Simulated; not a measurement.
# Simulated STM of Mo(100)-(3x1)-Cu, top site, part 3 of 3

What would an STM show on Mo(100)-(3x1)-Cu, top site at several biases?

Plane-wave DFT, LDA, built-in PAW (the session's first sound run).

So far. Step 2 (Relaxing the slab): The work function of the upper face is 4.23 eV. Step 3 (Band densities for the images): Over the biases and setpoints the corrugation runs from 1.3 to 1.5 Å.

### Step 4. The same run with other settings

Level of this step: plane-wave DFT, LDA, built-in PAW; Tersoff-Hamann images.

A run with a changed input: it repeats the earlier run that gave the images with kpoints.mp_grid.grid from [8, 20, 1] to [2, 5, 1]; its output block differs too.

input.yaml reads:

```yaml
crystal:
  lattice:
    - [9.45, 0.0, 0.0]
    - [0.0, 3.15, 0.0]
    - [0.0, 0.0, 26.2166391618]
  atoms:
    - { symbol: Mo, position: [0.0, 0.0, 0.3242215735] }
    - { symbol: Mo, position: [0.33333333, 0.0, 0.3242215735] }
    - { symbol: Mo, position: [0.66666667, 0.0, 0.3242215735] }
    - { symbol: Mo, position: [0.16666667, 0.5, 0.3842979238] }
    - { symbol: Mo, position: [0.5, 0.5, 0.3842979238] }
    - { symbol: Mo, position: [0.83333333, 0.5, 0.3842979238] }
    - { symbol: Mo, position: [0.0, 0.0, 0.4406645076] }
    - { symbol: Mo, position: [0.3342022896, 0.0, 0.4413683475] }
    - { symbol: Mo, position: [0.6657977104, 0.0, 0.4413683475] }
    - { symbol: Mo, position: [0.1680794397, 0.5, 0.5017629349] }
    - { symbol: Mo, position: [0.5, 0.5, 0.5039501699] }
    - { symbol: Mo, position: [0.8319205603, 0.5, 0.5017629349] }
    - { symbol: Mo, position: [0.0, 0.0, 0.5541120845] }
    - { symbol: Mo, position: [0.3275784254, 0.0, 0.5545292031] }
    - { symbol: Mo, position: [0.6724215746, 0.0, 0.5545292031] }
    - { symbol: Cu, position: [0.0, 0.0, 0.6438422818] }
kpoints:
  mp_grid: { grid: [2, 5, 1] }
hamiltonian:
  xc: lda
scf:
  occupations: { method: fermi_dirac, width: 0.05 }
  convergence: { dr2_threshold: 1.0e-09 }
  n_extra_bands: 31
efield:
  axis: 3
  dipole_correction: true
  ramp_position: 0.97
  ramp_width: 0.06
output:
  band_densities: [{ e_range: [-0.7, 0] }, { e_range: [0, 0.7] }]
  write_potential: true
  write_density: true
  volumetric_format: npy
```

Run with:

```console
> dft run input.yaml --threads 4 --pin off --max-ram 6144MiB --backend cpu --events-out ev --progress --plain --runs-dir out
```

Numbers of over 12 decimals in the logs are rounded to 6 here.

What it wrote:

```text
[...]
Crystal: 16 atoms, lattice volume = 780.404 Å³
Basis set: ecut = 420 eV, 15239 PW (Γ)
Bands: 146, of which v1, the nominal top of the filled ones, is band 115 counted from 1 (114 counted from 0)
Symmetry: 4 space group operations
[...]
k-points: 6 of 10
[...]
SCF iter   1: F=—  HF=-79182.601535 eV  |F-HF|=—  |Δ(HF+E_count)|=         —  Δρ=1.12e-2  dr2=1.26e1  ethr=1.77e-3  p=0.117 e·Å  D=2.71e-2 V/Å  ΔV_dip=-0.71 eV  dr2_dipole=4.79e0  V_vac-E_F(+/−)=3.65/4.36 eV  ⟨swp⟩=9.8  Hψ=4120  notcnv=0  defer=11
[...]
SCF iter  14: F=-79182.265870 eV  HF=-79182.265870 eV  |F-HF|=2.91e-10  |Δ(HF+E_count)|=  7.71e-10  Δρ=3.62e-7  dr2=7.97e-10  ethr=1.00e-12  p=0.014 e·Å  D=3.20e-3 V/Å  ΔV_dip=-0.08 eV  dr2_dipole=1.00e-11  V_vac-E_F(+/−)=4.24/4.32 eV  ⟨swp⟩=12.0  Hψ=3553  notcnv=0
SCF 1 converged in 14 iterations: F = -79182.265870 eV  dr2 = 7.97e-10
[...]
SCF converged after 14 iterations
Free energy (F): -79182.265870 eV
[...]
Internal energy: -79182.062090 eV  (E = F + TS)
E sigma→0 (E₀):  -79182.163980 eV
Entropy (-TS):   -0.203780 eV (-12.736 meV/atom)
Fermi energy:    3.615560 eV
Dipole field:    D = 0.003206 V/Å  (p = 0.013828 e·Å, saw-weighted, corrected)
Work function:   Φ+ = 4.2385 eV   Φ− = 4.3225 eV
[...]
--- Band table (eV; the first three rows and the last of 6) ---
  k-point 0: bands = [... 111 lower, 3.2152, 3.2311, 3.2624, 3.4564, 3.4907, 3.5044, 3.5220, 3.7871, ... 27 higher]
  k-point 1: bands = [... 111 lower, 3.1388, 3.1962, 3.2734, 3.4138, 3.5554, 3.5988, 3.6531, 3.7536, ... 27 higher]
  k-point 2: bands = [... 111 lower, 3.6926, 3.7593, 3.8568, 3.9060, 3.9596, 4.0818, 4.2300, 4.3354, ... 27 higher]
  k-point 5: bands = [... 111 lower, 3.5216, 3.5623, 3.6643, 3.7210, 3.8471, 4.0862, 4.4615, 4.5329, ... 27 higher]
--- Band densities, each state counted as filled ---
  window                                       electrons  max residual (eV)  cut levels
  e_range: [-0.7, 0]                           11.800000             2.0e-6           0
  e_range: [0, 0.7]                            10.800000             2.5e-4           0
```

It took 37 s on 4 threads of Arm Neoverse V1, shared host; peak memory 2.4 GiB; 2.5 min of CPU time.

```tsv
quantity	this run	earlier run	difference
work function, upper face (eV)	4.238	4.229	0.0091
work function, lower face (eV)	4.323	4.335	-0.013
dipole along the normal (e·Å)	0.01383	0.01742	-0.0036
decay constant at -0.7 V (Å⁻¹)	1.195	1.189	0.0057
decay constant at +0.7 V (Å⁻¹)	1.173	1.111	0.061
```

What moves beyond 0.01 in its unit (for the dipole 0.5 % and 5e-5 e·Å): dipole along the normal (-0.0036 e·Å), decay constant at +0.7 V (+0.0614 Å⁻¹) and work function, lower face (-0.0128 eV).

The change shows in the results, which are not taken further.

### Step 5. The same run with other settings

An input spoilt on purpose, to show how the run answers: it repeats the earlier run that gave the images with efield.ramp_position from 0.97 to 0.419, and scf.max_iter set to 100; its output block differs too.

Edit input.yaml of step 4 so:

```diff
@@ -23,3 +23,3 @@
 kpoints:
-  mp_grid: { grid: [2, 5, 1] }
+  mp_grid: { grid: [8, 20, 1] }
 hamiltonian:
@@ -30,2 +30,3 @@
   n_extra_bands: 31
+  max_iter: 100
 efield:
@@ -33,3 +34,3 @@
   dipole_correction: true
-  ramp_position: 0.97
+  ramp_position: 0.419
   ramp_width: 0.06
```

What it wrote:

```text
scf.n_extra_bands = 31 over 115 filled bands (N_el = 229.0): the run solves 146 bands
Engine: dft, aarch64-unknown-linux-gnu
Pseudopotentials: kind: paw
Pseudopotential: Mo, paw, valence charge 14, recommended cutoff 420 eV (normal), Mo.paw
Pseudopotential: Cu, paw, valence charge 19, recommended cutoff 420 eV (normal), Cu.paw
Functional definition: SPW92
  exchange = slater_x
  correlation = pw_c
Crystal: 16 atoms, lattice volume = 780.404 Å³
Basis set: ecut = 420 eV, 15239 PW (Γ)
Bands: 146, of which v1, the nominal top of the filled ones, is band 115 counted from 1 (114 counted from 0)
Symmetry: 4 space group operations
Space group: Pmm2 (ITA 25), of the structure as read, at distance tolerance 9.2e-5 Å
k-points: 55 of 160
Non-local potential: Mo, projectors of the file, l = 0: 3, l = 1: 2, l = 2: 2, l = 3: 1
Non-local potential: Cu, projectors of the file, l = 0: 3, l = 1: 2, l = 2: 3, l = 3: 1
PAW form: soft (Blöchl's): semilocal exchange-correlation on the pseudo side does not see the compensation charge
PAW frozen core: Mo, regenerated for the run's functional, and the local potential with it (the file was generated under x = pbe(κ = 0.804, μ = 0.219515), c = pbe(β = 0.066725))
PAW frozen core: Cu, regenerated for the run's functional, and the local potential with it (the file was generated under x = pbe(κ = 0.804, μ = 0.219515), c = pbe(β = 0.066725))
PAW one-centre angular grid: Mo, 590 points (default); XC on 64 Gauss nodes
PAW one-centre angular grid: Cu, 590 points (default); XC on 64 Gauss nodes
Initial density: superposition of atomic densities (neutral atoms: chi_scale 0, normalization atom), corrected by the library's trained network
Initial wavefunctions: pseudopotential atomic-orbital guess
Functional: x = slater, c = lda
Error: efield: ion 6 (Mo) at fractional coordinate 0.4407 along the field axis lies inside the sawtooth ramp with 2 of the planes that the density is read on at each end, [0.4079, 0.4901] — the ramp must sit in vacuum (an ion there feels the fictitious reversed slope); set or move the ramp (efield.ramp_position / ramp_width) or move the geometry
```

The job ended after 0.76 s (4 threads; peak memory 2.3 GiB).

The program refused the input before any cycle.

The program's message: “Error: efield: ion 6 (Mo) at fractional coordinate 0.4407 along the field axis lies inside the sawtooth ramp with 2 of the planes that the density is read on at each end, [0.4079, 0.4901] — the ramp m …”

The fault put into the input: the ramp among the atoms.

### Step 6. What came out

| Item | Value |
| --- | --- |
| work function | 4.23 eV |
| filled states, sample bias -0.2 V, setpoint the mean density at 2.5 Å | corrugation 1.5 Å, highest over Cu |
| filled states, sample bias -0.2 V, setpoint the mean density at 4 Å | corrugation 1.3 Å, highest over Cu |
| filled states, sample bias -0.7 V, setpoint the mean density at 4 Å | corrugation 1.3 Å, highest over Cu |
| filled states, sample bias -1.5 V, setpoint the mean density at 4 Å | corrugation 1.4 Å, highest over Cu |
| empty states, sample bias +0.2 V, setpoint the mean density at 4 Å | corrugation 1.3 Å, highest over Cu |
| empty states, sample bias +0.7 V, setpoint the mean density at 4 Å | corrugation 1.4 Å, highest over Cu |
| empty states, sample bias +1.5 V, setpoint the mean density at 4 Å | corrugation 1.5 Å, highest over Cu |

**Reading.** The bright spots lie over Cu in the filled states and over Cu in the empty states, with corrugations from 1.3 to 1.5 Å. Between 3 and 5 Å the density falls as exp(−2κz) with κ from 0.96 to 1.22 Å⁻¹, so the current drops by a factor of 6.9 to 11 per ångström. The Tersoff-Hamann model takes an s-wave tip and leaves out forces between tip and sample. Images nearer than 3 Å are at the edge of what it can describe. The in-plane cell was held at the value typed in, not relaxed. Spin-orbit coupling is left out, which matters for the bands of elements this heavy.

[Logs are printed without paths, hosts, clocks, repeated set-up lines and the standing remarks that a program may print on its own settings, such as how far it seeks lower states.]

[Hosts, paths, dates, database ids (printed as entryN), source tags and the programs' standing remarks are cut or masked in the printed files.]
